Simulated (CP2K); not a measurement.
# Near-edge X-ray absorption of benzoic acid by TDDFT, part 2 of 2

Aim: the absorption lines of gas-phase benzoic acid (O K edge), atom by atom, and how they depend on functional, basis and the core-level correction.

CP2K 2026.2; core excitations of benzoic acid by linear-response TDDFT with core-valence separation.

So far. Step 2 (Relaxing the start structure): The optimisation converged. Bond lengths (Å): O1–C2 1.377, C2–O3 1.224, C2–C4 1.485, C4–C5 1.405, C4–C9 1.404, C5–C6 1.395, C6–C7 1.399, C7–C8 1.399, C8–C9 1.394, O–H 0.979, C–H 1.088 to 1.090. Step 4 (GW2X correction, O K edge): Against PBEh(45%) in aug-cc-pVDZ, the leading lines move by +5.21 eV (O1, to 535.40) and +4.73 eV (O3, to 531.80).

## Step 5: Another functional, O K edge

Level of this step: core excitations by linear-response TDDFT with core-valence separation, all-electron GAPW, PBE (CP2K).

Changed: functional from PBEh(45%) to PBE.

run.inp

```
&GLOBAL
  PROJECT mol
  RUN_TYPE ENERGY
  PRINT_LEVEL LOW
  PREFERRED_DIAG_LIBRARY SCALAPACK
&END GLOBAL
&FORCE_EVAL
  &DFT
    BASIS_SET_FILE_NAME EMSL_BASIS_SETS
    POTENTIAL_FILE_NAME POTENTIAL
    AUTO_BASIS RI_XAS MEDIUM
    CHARGE 0
    &MGRID
      CUTOFF 300
      REL_CUTOFF 50
      NGRIDS 5
    &END MGRID
    &QS
      METHOD GAPW
    &END QS
    &POISSON
      PERIODIC NONE
      PSOLVER WAVELET
    &END POISSON
    &SCF
      SCF_GUESS ATOMIC
      EPS_SCF 1.0E-07
      MAX_SCF 60
    &END SCF
    &XC
      &XC_FUNCTIONAL
        &PBE
        &END PBE
      &END XC_FUNCTIONAL
    &END XC
    &XAS_TDP
      &DONOR_STATES
        DEFINE_EXCITED BY_INDEX
        ATOM_LIST 1 3
        STATE_TYPES 1s 1s
        N_SEARCH 9
        LOCALIZE
      &END DONOR_STATES
      TAMM_DANCOFF T
      N_EXCITED 30
      GRID O 150 200
      &KERNEL
        RI_REGION 3
        &XC_FUNCTIONAL
          &PBE
          &END PBE
        &END XC_FUNCTIONAL
      &END KERNEL
    &END XAS_TDP
    &LOCALIZE
    &END LOCALIZE
  &END DFT
  &SUBSYS
    &CELL
      ABC 15 15 15
      PERIODIC NONE
    &END CELL
    &TOPOLOGY
      &CENTER_COORDINATES
      &END CENTER_COORDINATES
    &END TOPOLOGY
    &COORD
      O     2.754931   -0.884272    0.010375
      C     2.073641    0.311412   -0.029649
      O     2.662117    1.384088   -0.076896
      C     0.599395    0.131764   -0.007162
      C     0.009992   -1.142663    0.029529
      C    -1.379431   -1.265290    0.041569
      C    -2.184947   -0.121768    0.020452
      C    -1.599749    1.149057   -0.012654
      C    -0.211625    1.277396   -0.026379
      H     3.700313   -0.629905   -0.013634
      H     0.642890   -2.027336    0.046095
      H    -1.835527   -2.254718    0.069632
      H    -3.270472   -0.221842    0.029269
      H    -2.228660    2.038837   -0.026477
      H     0.267132    2.255241   -0.054069
    &END COORD
    &KIND O
      BASIS_SET aug-cc-pVDZ
      POTENTIAL ALL
    &END KIND
    &KIND C
      BASIS_SET aug-cc-pVDZ
      POTENTIAL ALL
    &END KIND
    &KIND H
      BASIS_SET aug-cc-pVDZ
      POTENTIAL ALL
    &END KIND
  &END SUBSYS
&END FORCE_EVAL
```

Started as:

```bash
$ OMP_NUM_THREADS=2 cp2k.psmp -i run.inp -o run.out
```

Numbers of over 12 decimals in the logs are rounded to 6 here.

Output:

```text
 [... SCF ...]
 Total energy:                                              -420.388255
 [...]
  # Start of calculations for donor state of type 1s for atom   1 of kind O
    The following localized MO(s) have been associated with the donor state(s)
    based on the overlap with the components of a minimal STO basis:
                                             Spin   MO index     overlap(sum)
                                                1          1          0.99407
[...]
Mulliken population analysis retricted to the associated MO(s) yields:
                                                  Spin  MO index     charge
                                                     1         2      0.993
    Calculations done:
    First singlet XAS excitation energy (eV):                508.279847
  !===========================================================================!
  !     End of TDDFPT driven X-rays absorption spectroscopy calculations      !
  !===========================================================================!
 ENERGY| Total FORCE_EVAL ( QS ) energy [hartree]           -420.388255
```

It took 88 s on 2 threads of Arm Neoverse V1, shared host; peak memory 1.8 GiB.

Against PBEh(45%) in aug-cc-pVDZ, the leading lines move by -20.48 eV (O1, to 509.71) and -18.79 eV (O3, to 508.28); the strength of O1's goes from 0.0119 to 0.0041, so the two may not be the same state. The next line of O1 over the strength cut lies 2.23 eV higher, against 1.23.

## Step 6: Another basis, O K edge

Changed: basis from aug-cc-pVDZ to pc-2.

run.inp

```
&GLOBAL
  PROJECT mol
  RUN_TYPE ENERGY
  PRINT_LEVEL LOW
  PREFERRED_DIAG_LIBRARY SCALAPACK
&END GLOBAL
&FORCE_EVAL
  &DFT
    BASIS_SET_FILE_NAME EMSL_BASIS_SETS
    POTENTIAL_FILE_NAME POTENTIAL
    AUTO_BASIS RI_XAS MEDIUM
    CHARGE 0
    &MGRID
      CUTOFF 300
      REL_CUTOFF 50
      NGRIDS 5
    &END MGRID
    &QS
      METHOD GAPW
    &END QS
    &POISSON
      PERIODIC NONE
      PSOLVER WAVELET
    &END POISSON
    &SCF
      SCF_GUESS ATOMIC
      EPS_SCF 1.0E-07
      MAX_SCF 60
    &END SCF
    &XC
      &XC_FUNCTIONAL
        &HYB_GGA_XC_PBEH
          _BETA 0.45
        &END HYB_GGA_XC_PBEH
      &END XC_FUNCTIONAL
      &HF
        FRACTION 0.45
        &MEMORY
          MAX_MEMORY 6000
        &END MEMORY
      &END HF
    &END XC
    &XAS_TDP
      &DONOR_STATES
        DEFINE_EXCITED BY_INDEX
        ATOM_LIST 1 3
        STATE_TYPES 1s 1s
        N_SEARCH 9
        LOCALIZE
      &END DONOR_STATES
      TAMM_DANCOFF T
      N_EXCITED 30
      GRID O 150 200
      &KERNEL
        RI_REGION 3
        &XC_FUNCTIONAL
          &HYB_GGA_XC_PBEH
            _BETA 0.45
          &END HYB_GGA_XC_PBEH
        &END XC_FUNCTIONAL
        &EXACT_EXCHANGE
          FRACTION 0.45
        &END EXACT_EXCHANGE
      &END KERNEL
    &END XAS_TDP
    &LOCALIZE
    &END LOCALIZE
  &END DFT
  &SUBSYS
    &CELL
      ABC 15 15 15
      PERIODIC NONE
    &END CELL
    &TOPOLOGY
      &CENTER_COORDINATES
      &END CENTER_COORDINATES
    &END TOPOLOGY
    &COORD
      O     2.754931   -0.884272    0.010375
      C     2.073641    0.311412   -0.029649
      O     2.662117    1.384088   -0.076896
      C     0.599395    0.131764   -0.007162
      C     0.009992   -1.142663    0.029529
      C    -1.379431   -1.265290    0.041569
      C    -2.184947   -0.121768    0.020452
      C    -1.599749    1.149057   -0.012654
      C    -0.211625    1.277396   -0.026379
      H     3.700313   -0.629905   -0.013634
      H     0.642890   -2.027336    0.046095
      H    -1.835527   -2.254718    0.069632
      H    -3.270472   -0.221842    0.029269
      H    -2.228660    2.038837   -0.026477
      H     0.267132    2.255241   -0.054069
    &END COORD
    &KIND O
      BASIS_SET pc-2
      POTENTIAL ALL
    &END KIND
    &KIND C
      BASIS_SET pc-2
      POTENTIAL ALL
    &END KIND
    &KIND H
      BASIS_SET pc-2
      POTENTIAL ALL
    &END KIND
  &END SUBSYS
&END FORCE_EVAL
```

Output:

```text
 [... SCF ...]
 Total energy:                                              -420.528591
 [...]
  # Start of calculations for donor state of type 1s for atom   1 of kind O
    The following localized MO(s) have been associated with the donor state(s)
    based on the overlap with the components of a minimal STO basis:
                                             Spin   MO index     overlap(sum)
                                                1          1          0.99932
[...]
Mulliken population analysis retricted to the associated MO(s) yields:
                                                  Spin  MO index     charge
                                                     1         2      1.000
    Calculations done:
    First singlet XAS excitation energy (eV):                526.468755
  !===========================================================================!
  !     End of TDDFPT driven X-rays absorption spectroscopy calculations      !
  !===========================================================================!
 ENERGY| Total FORCE_EVAL ( QS ) energy [hartree]           -420.528591
```

It took 4.4 min on 2 threads; peak memory 6.8 GiB; 8.2 min of CPU time.

Against PBEh(45%) in aug-cc-pVDZ, the leading lines move by -0.55 eV (O1, to 529.64) and -0.60 eV (O3, to 526.47); the strength of O1's goes from 0.0119 to 0.0125. The next line of O1 over the strength cut lies 1.31 eV higher, against 1.23.

```tsv
atom	energy (eV)	states	strength, one atom
O1 (bonded to C and H)	529.64	1	0.0125
	530.95	1	0.0235
	533.20	1	0.0049
	533.27	1	0.0136
O3 (bonded to C)	526.47	1	0.0366
	531.04	1	0.0032
	531.39	1	0.0045
	532.10	1	0.0031
```

## Step 7: Another input, O K edge

In this try the input is made faulty on purpose, to show what that does.

run.inp

```
&GLOBAL
  PROJECT mol
  RUN_TYPE ENERGY
  PRINT_LEVEL LOW
  PREFERRED_DIAG_LIBRARY SCALAPACK
&END GLOBAL
&FORCE_EVAL
  &DFT
    BASIS_SET_FILE_NAME EMSL_BASIS_SETS
    POTENTIAL_FILE_NAME POTENTIAL
    AUTO_BASIS RI_XAS MEDIUM
    CHARGE 0
    &MGRID
      CUTOFF 300
      REL_CUTOFF 50
      NGRIDS 5
    &END MGRID
    &QS
      METHOD GAPW
    &END QS
    &POISSON
      PERIODIC NONE
      PSOLVER WAVELET
    &END POISSON
    &SCF
      SCF_GUESS ATOMIC
      EPS_SCF 1.0E-07
      MAX_SCF 60
    &END SCF
    &XC
      &XC_FUNCTIONAL
        &HYB_GGA_XC_PBEH
          _BETA 0.45
        &END HYB_GGA_XC_PBEH
      &END XC_FUNCTIONAL
      &HF
        FRACTION 0.45
        &MEMORY
          MAX_MEMORY 6000
        &END MEMORY
      &END HF
    &END XC
    &XAS_TDP
      &DONOR_STATES
        DEFINE_EXCITED BY_INDEX
        ATOM_LIST 1 3
        STATE_TYPES 1s 1s
        N_SEARCH 9
        LOCALIZE
      &END DONOR_STATES
      TAMM_DANCOFF T
      N_EXCITED 30
      GRID O 150 200
      &KERNEL
        RI_REGION 3
        &XC_FUNCTIONAL
          &HYB_GGA_XC_PBEH
            _BETA 0.45
          &END HYB_GGA_XC_PBEH
        &END XC_FUNCTIONAL
        &EXACT_EXCHANGE
          FRACTION 0.45
        &END EXACT_EXCHANGE
      &END KERNEL
    &END XAS_TDP
    &LOCALIZE
    &END LOCALIZE
  &END DFT
  &SUBSYS
    &CELL
      ABC 9 9 9
      PERIODIC NONE
    &END CELL
    &TOPOLOGY
      &CENTER_COORDINATES
      &END CENTER_COORDINATES
    &END TOPOLOGY
    &COORD
      O     2.754931   -0.884272    0.010375
      C     2.073641    0.311412   -0.029649
      O     2.662117    1.384088   -0.076896
      C     0.599395    0.131764   -0.007162
      C     0.009992   -1.142663    0.029529
      C    -1.379431   -1.265290    0.041569
      C    -2.184947   -0.121768    0.020452
      C    -1.599749    1.149057   -0.012654
      C    -0.211625    1.277396   -0.026379
      H     3.700313   -0.629905   -0.013634
      H     0.642890   -2.027336    0.046095
      H    -1.835527   -2.254718    0.069632
      H    -3.270472   -0.221842    0.029269
      H    -2.228660    2.038837   -0.026477
      H     0.267132    2.255241   -0.054069
    &END COORD
    &KIND O
      BASIS_SET aug-cc-pVDZ
      POTENTIAL ALL
    &END KIND
    &KIND C
      BASIS_SET aug-cc-pVDZ
      POTENTIAL ALL
    &END KIND
    &KIND H
      BASIS_SET aug-cc-pVDZ
      POTENTIAL ALL
    &END KIND
  &END SUBSYS
&END FORCE_EVAL
```

Output:

```text
 [... SCF ...]
 *** WARNING in pw/ps_wavelet_methods.F:234 :: Density non-zero on the ***
 *** edges of the unit cell: wrong results in WAVELET solver           ***
 *** WARNING in pw/ps_wavelet_methods.F:234 :: Density non-zero on the ***
 *** edges of the unit cell: wrong results in WAVELET solver           ***
 *** WARNING in pw/ps_wavelet_methods.F:234 :: Density non-zero on the ***
 *** edges of the unit cell: wrong results in WAVELET solver           ***
 *** WARNING in pw/ps_wavelet_methods.F:234 :: Density non-zero on the ***
[...]
Mulliken population analysis retricted to the associated MO(s) yields:
                                                  Spin  MO index     charge
                                                     1         2      0.996
    Calculations done:
    First singlet XAS excitation energy (eV):                525.765808
  !===========================================================================!
  !     End of TDDFPT driven X-rays absorption spectroscopy calculations      !
  !===========================================================================!
 ENERGY| Total FORCE_EVAL ( QS ) energy [hartree]           -420.432282
[key lines of the parts left out:]
Total energy:                                              -420.432282
```

Elapsed: 3.5 min, on 2 threads; peak memory 2.9 GiB; 6.8 min of CPU time.

The input has a fault: the box is far too small for the diffuse states. Against PBEh(45%) in aug-cc-pVDZ, the leading line moves by +0.01 eV, to 527.08 eV. For O1 the rule picks another line of the list in the two runs, so no shift is given. The next line of O3 over the strength cut lies 4.44 eV higher, against 4.06.

```tsv
atom	energy (eV)	states	strength, one atom
O1 (bonded to C and H)	528.42	1	0.0016
	530.17	1	0.0119
	531.50	1	0.0204
	532.86	1	0.0033
O3 (bonded to C)	527.08	1	0.0348
	531.52	1	0.0021
	531.96	1	0.0045
	534.22	1	0.0023
```

## Step 8: The O K edge level by level

```tsv
level	exact exchange (%)	O1 (eV)	O3 (eV)
PBE	0	509.71	508.28
PBEh(45%)	45	530.19	527.07
PBEh(45%) + GW2X	45	535.40	531.80
```

Leading lines.

## Step 9: Outcome

* O 1s ionisation energy, PBEh(45%) + GW2X: O1 539.71 and O3 537.67 eV
* O K edge, leading lines, PBEh(45%) + GW2X: O1 535.40 eV and O3 531.80 eV

What this shows: At the O K edge the leading line of O1 moves from 509.7 eV (PBE) to 530.2 eV (PBEh(45%)); with GW2X it lies at 535.4 eV (PBEh(45%)). At PBEh(45%) + GW2X the leading lines run from O3 (bonded to C) to O1 (bonded to C and H) over 3.60 eV. Lines are vertical, at one geometry, with no vibrational structure. GW2X ionisation energies and lines can be off by 1 to 2 eV either way, and a good line position may hide errors that cancel. These values hold no scalar relativity, about 0.4 eV for O 1s. Rydberg lines, and the discretised continuum above threshold, depend on the basis and the box.

[Banner, clock and machine lines of the logs are left out without a mark of their own.]

[Logs are printed without paths, hosts, clocks, repeated set-up lines and the standing remarks that a program may print on its own settings, such as how far it seeks lower states.]

[Hosts, paths, dates, database ids (printed as entryN), source tags and the programs' standing remarks are cut or masked in the printed files.]
